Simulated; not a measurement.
# CoSi2/CaF2/CoSi2: conductance against the thickness of the layer, part 6 of 6

How fast does the current through CoSi2/CaF2/CoSi2 fall with each added layer? Both electrodes are CoSi2 fluorite(111); the barrier is CaF2 fluorite(111) (whole trilayers). In the first transport cell, after relaxation, the nearest pair of electrode and barrier is Si–F at 3.02 Å, along the normal, too long for a bond, at the lower face and Si–F at 3.02 Å, along the normal, too long for a bond, at the upper one. A gap without bonds adds to the barrier. All share a net of side 3.79 Å, which strains the lower electrode by +0.0 % and the barrier by -2.7 %, against typed lattice constants near PBE's. The first steps treat the bulk electrodes alone.

PBE DFT, plane waves, PAW files (the session's first sound run).

So far, transmission at the Fermi level (a spin, zone mean): step 4 (the open system: T(E)) 5.1e-8; step 5 (conductance on a fine mesh, atomic planes in the barrier 6, gap between the …) 4.7e-6; step 6 (conductance on a fine mesh, 61 atoms) 5.1e-8. Also channels of the lower lead: step 4 1.27; step 6 1.31.

## (9) Conductance on a fine mesh, atomic planes in the barrier 21, gap between the electrodes 27.35 Å

Level of this step: PBE DFT, plane waves, PAW files; ballistic transmission by layer matching between semi-infinite leads.

System of this step: CoSi2/CaF2/CoSi2. The cell holds 73 atoms: 18 Co, 34 Si, 14 F and 7 Ca. Its edges and angles: a = 3.790 Å, b = 3.790 Å, c = 92.161 Å, α = 90.0°, β = 90.0°, γ = 120.0°. Regions: left electrode, 26 atoms (9 Co and 17 Si); barrier, 21 atoms (14 F and 7 Ca); right electrode, 26 atoms (17 Si and 9 Co). Vacuum lies along c.

Barrier layers are added or taken out in the middle, and the relaxed faces stay.

input.yaml

```yaml
crystal:
  lattice:
    - [3.79, 0.0, 0.0]
    - [-1.895, 3.2822362803, 0.0]
    - [0.0, 0.0, 92.1605991982]
  atoms:
    - { symbol: Co, position: [0.66666667, 0.33333333, 0.0759543673] }
    - { symbol: Si, position: [0.0, 0.0, 0.0843204422] }
    - { symbol: Si, position: [0.66666667, 0.33333333, 0.1011344952] }
    - { symbol: Co, position: [0.0, 0.0, 0.1095005701] }
    - { symbol: Si, position: [0.33333333, 0.66666667, 0.117866645] }
    - { symbol: Si, position: [0.0, 0.0, 0.134680698] }
    - { symbol: Co, position: [0.33333333, 0.66666667, 0.1430467729] }
    - { symbol: Si, position: [0.66666667, 0.33333333, 0.1514128478] }
    - { symbol: Si, position: [0.33333333, 0.66666667, 0.1682269008] }
    - { symbol: Co, position: [0.66666667, 0.33333333, 0.1765929757] }
    - { symbol: Si, position: [0.0, 0.0, 0.1849590506] }
    - { symbol: Si, position: [0.66666667, 0.33333333, 0.2017731036] }
    - { symbol: Co, position: [0.0, 0.0, 0.2101391785] }
    - { symbol: Si, position: [0.33333333, 0.66666667, 0.2185052534] }
    - { symbol: Si, position: [0.0, 0.0, 0.2353193064] }
    - { symbol: Co, position: [0.33333333, 0.66666667, 0.2436853813] }
    - { symbol: Si, position: [0.66666667, 0.33333333, 0.2520514562] }
    - { symbol: Si, position: [0.33333333, 0.66666667, 0.2688655092] }
    - { symbol: Co, position: [0.66666667, 0.33333333, 0.2772315841] }
    - { symbol: Si, position: [0.0, 0.0, 0.285597659] }
    - { symbol: Si, position: [0.66666667, 0.33333333, 0.302411712] }
    - { symbol: Co, position: [0.0, 0.0, 0.3107777869] }
    - { symbol: Si, position: [0.33333333, 0.66666667, 0.3191438618] }
    - { symbol: Si, position: [0.0, 0.0, 0.3359579148] }
    - { symbol: Co, position: [0.33333333, 0.66666667, 0.3443239897] }
    - { symbol: Si, position: [0.66666667, 0.33333333, 0.3516048109] }
    - { symbol: F, position: [0.66666667, 0.33333333, 0.3843957815] }
    - { symbol: Ca, position: [0.0, 0.0, 0.3936206315] }
    - { symbol: F, position: [0.33333333, 0.66666667, 0.4027535854] }
    - { symbol: F, position: [0.0, 0.0, 0.4199592673] }
    - { symbol: Ca, position: [0.33333333, 0.66666667, 0.429085148] }
    - { symbol: F, position: [0.66666667, 0.33333333, 0.438210994] }
    - { symbol: F, position: [0.33333333, 0.66666667, 0.4554166944] }
    - { symbol: Ca, position: [0.66666667, 0.33333333, 0.4645425751] }
    - { symbol: F, position: [0.0, 0.0, 0.4736684211] }
    - { symbol: F, position: [0.66666667, 0.33333333, 0.4908741215] }
    - { symbol: Ca, position: [0.0, 0.0, 0.5000000022] }
    - { symbol: F, position: [0.33333333, 0.66666667, 0.5091258482] }
    - { symbol: F, position: [0.0, 0.0, 0.5263315485] }
    - { symbol: Ca, position: [0.33333333, 0.66666667, 0.5354574293] }
    - { symbol: F, position: [0.66666667, 0.33333333, 0.5445832753] }
    - { symbol: F, position: [0.33333333, 0.66666667, 0.5617889756] }
    - { symbol: Ca, position: [0.66666667, 0.33333333, 0.5709148564] }
    - { symbol: F, position: [0.0, 0.0, 0.5800407024] }
    - { symbol: F, position: [0.66666667, 0.33333333, 0.5972464027] }
    - { symbol: Ca, position: [0.0, 0.0, 0.6063793406] }
    - { symbol: F, position: [0.33333333, 0.66666667, 0.6156042068] }
    - { symbol: Si, position: [0.33333333, 0.66666667, 0.6483951886] }
    - { symbol: Co, position: [0.66666667, 0.33333333, 0.6556760103] }
    - { symbol: Si, position: [0.0, 0.0, 0.6640420852] }
    - { symbol: Si, position: [0.66666667, 0.33333333, 0.6808561382] }
    - { symbol: Co, position: [0.0, 0.0, 0.6892222131] }
    - { symbol: Si, position: [0.33333333, 0.66666667, 0.697588288] }
    - { symbol: Si, position: [0.0, 0.0, 0.714402341] }
    - { symbol: Co, position: [0.33333333, 0.66666667, 0.7227684159] }
    - { symbol: Si, position: [0.66666667, 0.33333333, 0.7311344908] }
    - { symbol: Si, position: [0.33333333, 0.66666667, 0.7479485438] }
    - { symbol: Co, position: [0.66666667, 0.33333333, 0.7563146187] }
    - { symbol: Si, position: [0.0, 0.0, 0.7646806936] }
    - { symbol: Si, position: [0.66666667, 0.33333333, 0.7814947466] }
    - { symbol: Co, position: [0.0, 0.0, 0.7898608215] }
    - { symbol: Si, position: [0.33333333, 0.66666667, 0.7982268964] }
    - { symbol: Si, position: [0.0, 0.0, 0.8150409494] }
    - { symbol: Co, position: [0.33333333, 0.66666667, 0.8234070243] }
    - { symbol: Si, position: [0.66666667, 0.33333333, 0.8317730992] }
    - { symbol: Si, position: [0.33333333, 0.66666667, 0.8485871522] }
    - { symbol: Co, position: [0.66666667, 0.33333333, 0.8569532271] }
    - { symbol: Si, position: [0.0, 0.0, 0.865319302] }
    - { symbol: Si, position: [0.66666667, 0.33333333, 0.882133355] }
    - { symbol: Co, position: [0.0, 0.0, 0.8904994299] }
    - { symbol: Si, position: [0.33333333, 0.66666667, 0.8988655048] }
    - { symbol: Si, position: [0.0, 0.0, 0.9156795578] }
    - { symbol: Co, position: [0.33333333, 0.66666667, 0.9240456327] }
kpoints:
  mp_grid: { grid: [8, 8, 1] }
scf:
  occupations: { method: fermi_dirac, width: 0.1 }
  max_iter: 150
hamiltonian:
  xc: pbe
output:
  transmission:
    kmesh: [24, 24]
    e_range: [-0.26, 0.27]
    de: 0.0375
    leads: [[11, 14], [59, 62]]
```

Launch:

```
> dft run input.yaml --threads 8 --pin off --max-ram 24576MiB --backend cpu --events-out ev --progress --plain --runs-dir out
```

Numbers of over 12 decimals in the logs are rounded to 6 here.

Output:

```text
[...]
Crystal: 73 atoms, lattice volume = 1146.448 Å³
Basis set: ecut = 420 eV, 22473 PW (Γ)
Bands: 378, of which v1, the nominal top of the filled ones, is band 305 counted from 1 (304 counted from 0)
Symmetry: 12 space group operations
[...]
k-points: 10 of 64
[...]
channels       : 1.307292e0 a spin
[...]
slowest decay  : 0.0876 /Å at (0.3333, 0.2083)
[...]
filled         : 11.0 meV over the level at which it is neutral
    channels       : 1.307292e0 a spin
[...]
slowest decay  : 0.0876 /Å at (0.3333, 0.2083)
  junction   : crystal 0 to crystal 1, 20.91 to 71.25 Å
    transmission   : 8.706259e-15 a spin
[...]
resistance     : 1.8418e11 Ω µm² beyond half of each lead's own
[key lines of the parts left out:]
SCF converged after 12 iterations
Free energy (F): -137984.928984 eV
Fermi energy:    8.564182 eV
```

It took 4.1 min on 8 threads of Arm Neoverse V1, shared host; peak memory 14 GiB.

G = 5.43 S/m² (1/G = 1.8e11 Ω µm²), 0.023 times the step before of this kind. The largest error estimate is 16 %, from the mesh across the current. In the worse lead the potential repeats within 6.9 meV, which the program lets pass.

## (10) The series together

Times are for 8 threads of Arm Neoverse V1, shared host. Results by setting:

```tsv
no.	gap between the electrodes (Å)	junction conductance (S/m²)	resistance-area product beyond the leads (Ω um²)	time	memory (GiB)
1	11.01	3.13e9	319.2	3.1 min	11
2	14.28	33024000	30281	3.3 min	12
3	17.55	540040	1851700	3.3 min	13
4	24.08	232.7	4.30e9	4 min	14
5	27.35	5.429	1.84e11	4.1 min	14
```

The runs together. Table of transmission, zone mean by energy, zero at the Fermi level:

```tsv
energy (eV)	11.01	14.28	17.55	24.08	27.35
-0.260	5.3e-6	4.1e-8	5.7e-10	2.2e-13	4.9e-15
-0.223	5.6e-6	4.4e-8	6.1e-10	2.4e-13	5.3e-15
-0.185	5.9e-6	4.7e-8	6.4e-10	2.6e-13	5.8e-15
-0.147	5.6e-6	4.8e-8	6.9e-10	2.8e-13	6.2e-15
-0.110	5.4e-6	4.8e-8	7.2e-10	3.0e-13	6.8e-15
-0.072	5.4e-6	5.0e-8	7.7e-10	3.2e-13	7.4e-15
-0.035	5.3e-6	5.1e-8	8.2e-10	3.5e-13	8.0e-15
0.003	4.7e-6	5.1e-8	8.6e-10	3.7e-13	8.7e-15
0.040	4.3e-6	5.3e-8	9.1e-10	4.0e-13	9.5e-15
0.077	4.7e-6	5.8e-8	9.9e-10	4.4e-13	1.0e-14
0.115	4.7e-6	6.1e-8	1.1e-9	4.7e-13	1.1e-14
0.152	4.4e-6	6.2e-8	1.1e-9	5.1e-13	1.2e-14
0.190	4.2e-6	6.3e-8	1.2e-9	5.6e-13	1.4e-14
0.228	4.2e-6	6.5e-8	1.2e-9	6.0e-13	1.5e-14
0.265	4.5e-6	7.1e-8	1.3e-9	6.6e-13	1.6e-14
```

## (11) Fit against thickness

This step: Fit of the logarithm of the conductance against the barrier's thickness, from PBE DFT, plane waves, PAW files.

No new run: the logarithm is fitted against the thickness.

This step gave:

```yaml
decay_constant_of_the_conductance: 1.23 Å⁻¹
r_m_s_misfit_of_ln_g: 0.24
```

From the end points alone, β = ln(3.13e+09 / 5.43) / 16.34 Å = 20.17 / 16.34 Å = 1.23 Å⁻¹. One end point carries an error estimate of 70 %; a factor of 1.7 on it would move β by 0.03 Å⁻¹.

## (12) Outcome

```json
{
 "1/G at 11.0 Å gap": "319 Ω um²",
 "1/G at 27.4 Å gap": "1.8e11 Ω um²",
 "decay constant β": "1.23 Å⁻¹"
}
```

**Reading.** A fit of ln G against d gives β = 1.2 Å⁻¹, and step by step the slopes are 1.39, 1.26, 1.19 and 1.15 Å⁻¹. They differ by more than a fifth, so the fit is an average; how much of this is a real bend and how much error of the runs wasn't traced. At the Fermi level the layers of the barrier in the wide-window run (9 planes) hold from 2.9e-5 to 0.013 states an eV and atom. For band edges and narrow resonances between the energies solved the program's estimate reaches 24 %, so such features can't be ruled out. The program's largest other error estimate on these conductances is 493 %, from the leads' potential steps, in the run that gave 3.3e7 S/m², so that value may be off by a large factor, and what is derived from it shares the doubt. No spin-orbit coupling, phonons, disorder or image charges enter; the interfaces are ordered, one cell wide and lattice-matched by strain. Semilocal gaps are too small, which can bring a band edge of the barrier nearer to the Fermi level than it is.

[Logs are printed without paths, hosts, clocks, repeated set-up lines and the standing remarks that a program may print on its own settings, such as how far it seeks lower states.]

[Hosts, paths, dates, database ids (printed as entryN), source tags and the programs' standing remarks are cut or masked in the printed files.]
